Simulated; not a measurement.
# Phonon-limited resistivity of GaMoPt in the AlB2 type, part 2 of 4

Wanted: the electron–phonon coupling λ, α²F(ω) and the phonon-limited resistivity of GaMoPt in the AlB2 type, on meshes from cheap to dear.

DFT PBE, scalar-relativistic, plane waves, PAW; PAW set soft_1.

So far. Step 2 (Rough relaxation): The largest force is now zero by symmetry and the largest stress component 0.035 GPa. Step 3 (Relaxing cell and atoms): The largest force is now zero by symmetry and the largest stress component 0.0023 GPa. The relaxed cell has a = 4.381, c = 2.769 Å (conventional setting).

The structure was built from a prototype and need not be the compound's stable phase.

**4. Relaxing tightly for phonons**

No force is left; the cell is relaxed once more with another smearing and tight thresholds.

Contents of input.yaml:

```yaml
crystal:
  lattice:
    - [4.380846789, -3.3194e-06, 0.0]
    - [-2.1904205198, 3.793926269, 0.0]
    - [0.0, 0.0, 2.7694111671]
  atoms:
    - { symbol: Mo, position: [0.0, 0.0, 0.0] }
    - { symbol: Ga, position: [0.3333333333, 0.6666666667, 0.5] }
    - { symbol: Pt, position: [0.6666666667, 0.3333333333, 0.5] }
kpoints:
  mp_grid: { grid: [9, 9, 9] }
hamiltonian:
  xc: pbe
  pseudopotentials: { kind: paw, paw: { folder: soft_1 } }
scf:
  occupations: { method: methfessel_paxton, width: 0.2 }
output:
  forces: true
  stress: true
  eigenvalues: true
relax:
  adjacent_minimum: "off"
  f_tol: 0.001
  max_steps: 60
  cell: { stress_tol: 0.01 }
```

Launch:

```console
> dft run input.yaml --threads 4 --pin off --max-ram 12288MiB --backend cpu --events-out ev --progress --plain --runs-dir out
```

Numbers of over 12 decimals in the logs are rounded to 6 here.

Output:

```text
[the first part of the log is left out]
  E_vxc        = -547.831930  (∫ρ·V_xc dr)
  E_paw        = -14687.843013  (= ΣΔE_a)
  E_vpaw       = -885.578756  (= ΣTr[D̂ρ^β])
  E_aug_tail   = 0.000968  (compensation charges beyond the density's cutoff)
  E_ewald      = -5693.317366
  E_smearing   = 0.006692  (= −TS)
  E_closure    = 0.000000  (closes the sum)
  Σ components = -21264.389573   (vs F -21264.389573, Δ=0.00e0)
[...]
--- Stress (GPa, compression-positive) ---
       -0.004039      -0.000000       0.000000
       -0.000000      -0.004039       0.000000
        0.000000       0.000000       0.003046
  P = ⅓ Tr σ = -0.0017 GPa (-0.017 kbar)
--- Band table (eV; the first three rows and the last of 60) ---
[...]
--- Relaxed structure (4 steps of the walk, 4 accepted, 1 SCFs on fresh bases) ---
[...]
cell:  # Å, volume = 45.9691 Å³
    - [4.384791, -3.3223975347729945e-6, -1.7858394622797174e-19]
    - [-2.192393, 3.797342, 0]
    - [-1.1289424140428154e-19, 0, 2.760816]
  atoms:
    - { symbol: Mo, position: [0, 0, 0] }
    - { symbol: Ga, position: [0.333333, 0.666667, 0.500000] }
    - { symbol: Pt, position: [0.666667, 0.333333, 0.500000] }
```

The job ended after 8.9 s (4 threads of Arm Neoverse V2, shared host; peak memory 0.52 GiB).

Relaxation path:

| step | energy less that of the first step (eV) | largest force component (eV/Å) | pressure (GPa) | volume (Å³) |
| --- | --- | --- | --- | --- |
| 1 | 0.0000 | 0.0000 | -0.21 | 46.03 |
| 2 | -0.0003 | 0.0000 | 0.42 | 45.87 |
| 3 | -0.0004 | 0.0000 | -0.21 | 46.01 |
| 4 | -0.0004 | 0.0000 | 0.00 | 45.97 |
| 5 | -0.0004 | 0.0000 | 0.00 | 45.97 |

The log counts 1 steps on a newly chosen plane-wave basis, not all of them marked here; energy and pressure can jump at such steps.

| conventional cell, symmetrised | before | after | change |
| --- | --- | --- | --- |
| a (Å) | 4.381 | 4.385 | +0.1 % |
| b (Å) | 4.381 | 4.385 | +0.1 % |
| c (Å) | 2.769 | 2.761 | -0.3 % |
| volume (Å³/atom) | 15.34 | 15.32 | -0.1 % |

The relaxed structure:

```cif
data_structure
_symmetry_space_group_name_H-M 'P 1'
_symmetry_Int_Tables_number 1
_cell_length_a 4.3848
_cell_length_b 4.3848
_cell_length_c 2.7608
_cell_angle_alpha 90.000
_cell_angle_beta 90.000
_cell_angle_gamma 120.000
_cell_volume 45.97
loop_
_atom_site_label
_atom_site_type_symbol
_atom_site_fract_x
_atom_site_fract_y
_atom_site_fract_z
_atom_site_occupancy
Mo1 Mo 0.00000 0.00000 0.00000 1
Ga2 Ga 0.33333 0.66667 0.50000 1
Pt3 Pt 0.66667 0.33333 0.50000 1
```

Numbers from this step:

| Item | Value |
| --- | --- |
| pressure | -0.001678 GPa |
| volume per atom | 15.32 Å³/atom |

The largest force is now zero by symmetry and the largest stress component 0.0040 GPa, small enough for phonons.

**5. Lattice stability: q 2×2×2, k 4×4×6**

Couplings are defined for a stable lattice alone, so phonons come first.

Contents of input.yaml:

```yaml
crystal:
  lattice:
    - [4.3847911983, -3.3224e-06, 0.0]
    - [-2.1923927219, 3.7973422292, 0.0]
    - [0.0, 0.0, 2.7608164902]
  atoms:
    - { symbol: Mo, position: [0.0, 0.0, 0.0] }
    - { symbol: Ga, position: [0.3333333333, 0.6666666667, 0.5] }
    - { symbol: Pt, position: [0.6666666667, 0.3333333333, 0.5] }
kpoints:
  mp_grid: { grid: [4, 4, 6] }
hamiltonian:
  xc: pbe
  pseudopotentials: { kind: paw, paw: { folder: soft_1 } }
scf:
  occupations: { method: methfessel_paxton, width: 0.2 }
output:
  eigenvalues: true
phonons:
  method: dfpt
  qmesh: [2, 2, 2]
  temperatures: { t_max: 1000, t_step: 50 }
  qpath:
    path:
      - [[0.0, 0.0, 0.0], [0.5, 0.0, 0.0], [0.33333333, 0.33333333, 0.0], [0.0, 0.0, 0.0], [0.0, 0.0, 0.5], [0.5, 0.0, 0.5], [0.33333333, 0.33333333, 0.5], [0.0, 0.0, 0.5]]
      - [[0.5, 0.0, 0.5], [0.5, 0.0, 0.0]]
      - [[0.33333333, 0.33333333, 0.5], [0.33333333, 0.33333333, 0.0]]
    npoints: 10
```

Output:

```text
[...]
Crystal: 3 atoms, lattice volume = 45.969 Å³
Basis set: ecut = 420 eV, 915 PW (Γ), exchange–correlation on 60×60×40 points (8 copies of the dense FFT grid, shifted against one another)
Bands: 27, of which v1, the nominal top of the filled ones, is band 23 counted from 1 (22 counted from 0)
Symmetry: 12 space group operations
k-points: 16 of 96 (time reversal used)
[...]
SCF iter   1: F=—  HF=-21267.254507 eV  |F-HF|=—  |Δ(HF+E_count)|=         —  Δρ=1.35e-1  dr2=1.20e1  ethr=3.10e-3  ⟨swp⟩=4.1  Hψ=1479  notcnv=0
[...]
SCF iter  11: F=-21264.403828 eV  HF=-21264.403828 eV  |F-HF|=3.64e-12  |Δ(HF+E_count)|=  2.91e-11  S|Δr|=    0.00e0  Δρ=7.18e-8  dr2=1.43e-12  ethr=1.00e-12  ⟨swp⟩=5.5  Hψ=1895  notcnv=0
SCF 1 converged in 11 iterations: F = -21264.403828 eV  dr2 = 1.43e-12
[...]
phonons: the bands overlap, so this run is a metal and interpolates without the dipole-dipole term. If the crystal is really an insulator or semiconductor, its LO-TO splitting is missing
NSCF: frozen V_eff on 16 k-points
[...]
DFPT response loops at q = (0, 0, 0) (fractional): preconditioner auto → Kerker (q_TF=auto, 2.719 Å⁻¹) (partly filled bands, converged f_vac=0.000); β = 1.00, the filter's whole step (`scf.mixing.beta` (0.50) is not read by the response loops under this deck's `scf.mixing.preconditioner`; to damp them name `kerker` or `kerker_dos`, under which they read `scf.mixing.beta`, and type it under 1.00, their step now; both keys bind the ground state too); Broyden in place of MSR1
[...]
SCF converged after 11 iterations
Stability not checked: this state was not tested for a lower state beside it, because cold or Methfessel-Paxton smearing, or corrected tetrahedra, fill the levels in a way that the test cannot read (fill_not_monotonic; see scf.lower_state_search)
Free energy (F): -21264.403828 eV
[...]
Internal energy: -21264.414699 eV  (E = F + TS)
E sigma→0 (E₀):  -21264.406546 eV
Entropy (-TS):   0.010872 eV (3.624 meV/atom)
Fermi energy:    19.387312 eV
[...]
--- Band table (eV; the first three rows and the last of 16) ---
  k-point 0: bands = [... 19 lower, 16.7119, 16.7258, 16.7258, 20.7641, 20.7641, 20.8346, 24.0860, 24.0860]
  k-point 1: bands = [... 19 lower, 17.2369, 17.7677, 17.7677, 20.0156, 20.0156, 21.1089, 24.4585, 25.2993]
  k-point 2: bands = [... 19 lower, 18.5755, 18.5755, 19.1112, 19.6252, 19.6252, 21.8418, 22.3709, 24.5921]
  k-point 15: bands = [... 19 lower, 17.0397, 17.8218, 17.9602, 19.5026, 20.0090, 21.8735, 22.4712, 23.0323]
--- Phonons (Γ-DFPT): 6 representative perturbations + reference (Σ response iterations 18) ---
  ASR residual: 5.729e-5 → 0.000e0 eV/Å²; symmetrization residual: 1.194e-5 eV/Å²
  ASR residual per site (eV/Å²): 5.73e-5 3.06e-5 4.80e-5
  Γ frequencies (cm⁻¹): 0.00 0.00 0.00 76.51 138.35 156.91 156.91 235.25 235.25
--- Phonons (arbitrary-q DFPT): 4 irreducible q on the 2×2×2 mesh ---
  q = [0.0000, 0.0000, 0.0000] (star 1, of the zone-centre solve; hermiticity 1.99e-6, symmetrization 3.15e-7): -0.00 -0.00 -0.00 76.51 138.35 156.91 156.91 235.25 235.25
  q = [0.0000, 0.0000, -0.5000] (star 1, 6 solved perturbations in 168 linear systems a pass and spin channel, the states on 40 of 96 k-point pairs; hermiticity 1.75e-6, symmetrization 2.99e-6): 106.63 106.63 144.30 145.07 181.37 181.37 190.34 224.28 224.28
[...]
sum rule: each row above includes the acoustic sum rule's correction from the zone centre's row sums; it moved no ω² by more than (0.40 cm⁻¹)²
  mesh force constants: q→R imaginary residual 1.35e-17; ASR residual 5.729e-5 → 0.000e0 eV/Å²; symmetrization residual 1.599e-14 eV/Å²
  interpolated dispersion: 93 rows × 9 modes
  density of states and harmonic sums: on the 16×16×22 q-mesh, interpolated from the force constants of a 2×2×2 supercell (no non-analytic term)
  largest difference from the sums on the solved wave vectors: F 6.77e-2 eV, S 9.99e-5 and C_V 3.23e-5 eV/K
  zero-point energy: 0.082124 eV/cell   skipped modes (ω ≤ 0): 3   left out of the sums: 5.92e-5 of the cell's modes: C_V's classical limit lies that fraction below 3 k_B per atom; for a crystal, a wire or a layer, F and S can be off by more, and a phonons.interpolated_qmesh denser along its periods is the remedy for the sampling
```

Wall time 34 s (4 threads); peak memory 0.61 GiB.

Reading the cycles: dr2 is the Hartree energy of the density residual (eV), the measure of convergence; HF is the Harris–Foulkes estimate of the energy, which meets the free energy F at convergence.

Numbers from this step:

* zero point energy: 0.08212 eV/cell
* share of imaginary modes in the plain interpolation between solved wavevectors: 0
* highest frequency, solved or plainly interpolated: 241.5 cm⁻¹
* Debye temperature (second moment): 292 K

Solved on the 2×2×2 mesh alone; all other wavevectors are interpolated. Phonon branches along the path, in cm⁻¹:

| point | branch 1 | branch 2 | branch 3 | branch 4 | branch 5 | branch 6 | branch 7 | branch 8 | branch 9 |
| --- | --- | --- | --- | --- | --- | --- | --- | --- | --- |
| Γ | 0 | 0 | 0 | 76 | 138 | 157 | 157 | 235 | 235 |
| halfway | 37 | 44 | 73 | 91 | 132 | 139 | 146 | 231 | 239 |
| M | 52 | 58 | 80 | 103 | 120 | 122 | 158 | 226 | 242 |
| halfway | 53 | 65 | 78 | 97 | 117 | 123 | 165 | 226 | 239 |
| K | 50 | 72 | 77 | 97 | 114 | 121 | 172 | 226 | 236 |
| halfway | 42 | 51 | 72 | 98 | 129 | 135 | 147 | 230 | 240 |
| Γ | 0 | 0 | 0 | 76 | 138 | 157 | 157 | 235 | 235 |
| halfway | 77 | 77 | 113 | 116 | 159 | 168 | 168 | 230 | 230 |
| A | 107 | 107 | 144 | 145 | 181 | 181 | 190 | 224 | 224 |
| halfway | 97 | 99 | 151 | 155 | 167 | 176 | 190 | 222 | 227 |
| L | 90 | 110 | 146 | 151 | 156 | 166 | 195 | 221 | 229 |
| halfway | 90 | 117 | 144 | 154 | 158 | 167 | 189 | 211 | 236 |
| H | 90 | 128 | 138 | 154 | 161 | 175 | 177 | 205 | 240 |
| halfway | 95 | 100 | 152 | 155 | 166 | 173 | 189 | 218 | 230 |
| A | 107 | 107 | 144 | 145 | 181 | 181 | 190 | 224 | 224 |
| jump to L | 90 | 110 | 146 | 151 | 156 | 166 | 195 | 221 | 229 |
| halfway | 75 | 105 | 121 | 128 | 135 | 136 | 177 | 224 | 236 |
| M | 52 | 58 | 80 | 103 | 120 | 122 | 158 | 226 | 242 |
| jump to H | 90 | 128 | 138 | 154 | 161 | 175 | 177 | 205 | 240 |
| halfway | 73 | 116 | 122 | 124 | 127 | 146 | 173 | 219 | 238 |
| K | 50 | 72 | 77 | 97 | 114 | 121 | 172 | 226 | 236 |

The phonon branches as a text plot (rows in cm⁻¹):

```
    236 |********************          ******      **************
    226 |   **********       **********      ************    ****
    216 |                           ****     **  *         **
    206 |                               *****            **
    196 |                           ****         **
    186 |                      *****    ** ******  **
    176 |         *          ********     *  ****    *   ********
    166 |       ** *       ***      ***********  *    **  **
    156 |**  ***    *  **** *     *************  ***    *** *
    146 | ***        **   **   ***** ****  ** *******     **
    136 |****        *****    **         **        ***   ** ***
    126 |   **********       *           **          ********  **
    116 |     ******                   **  *         *  *    ****
    106 |    ***            *  ***** **     * ***********    ***
     96 |   *   ******     ** *   *****    ****      **       * *
     86 |             *   *  *         ****      ***  ******   *
     75 |***************** *                        *  *    *   *
     65 |       *   *       *                        ** *    **
     55 | *  ***** ***    *                            **      **
     45 |   **    *  ***   *
     35 |  *          *   *
     25 |**            ***
     15 |              ***
      5 |*              *
         Γ    M   K     Γ       A     L   H    A|L     M|H      K
```

Lowest modes at the softest wavevector of the mesh. Modes at q = (0.500, 0.000, 0.000), with each element's share of the kinetic energy:

| mode | frequency (cm⁻¹) | Mo % | Ga % | Pt % |
| --- | --- | --- | --- | --- |
| 1 | 51.5 | 17 | 12 | 72 |
| 2 | 58.0 | 11 | 42 | 47 |
| 3 | 80.0 | 1 | 56 | 42 |
| 4 | 102.6 | 9 | 14 | 77 |
| 5 | 119.7 | 88 | 2 | 10 |
| 6 | 122.4 | 73 | 22 | 5 |

Displacements in mode 1 (51.5 cm⁻¹), the largest set to 1, in the home cell:
```
Mo1 -0.40  0.69  0.00
Ga2  0.39 -0.68  0.00
Pt3  0.58 -1.00  0.00
```

Displacements in mode 3 (80.0 cm⁻¹), the largest set to 1, in the home cell:
```
Mo1  0.00  0.00 -0.13
Ga2  0.00  0.00  1.00
Pt3  0.00  0.00  0.52
```

Among the solved wavevectors the lowest mode, translations apart, is 51.5 cm⁻¹, so these are real on this k mesh.

[end of part 2 of 4]

[Logs are printed without paths, hosts, clocks, repeated set-up lines and the standing remarks that a program may print on its own settings, such as how far it seeks lower states.]

[Hosts, paths, dates, database ids (printed as entryN), source tags and the programs' standing remarks are cut or masked in the printed files.]
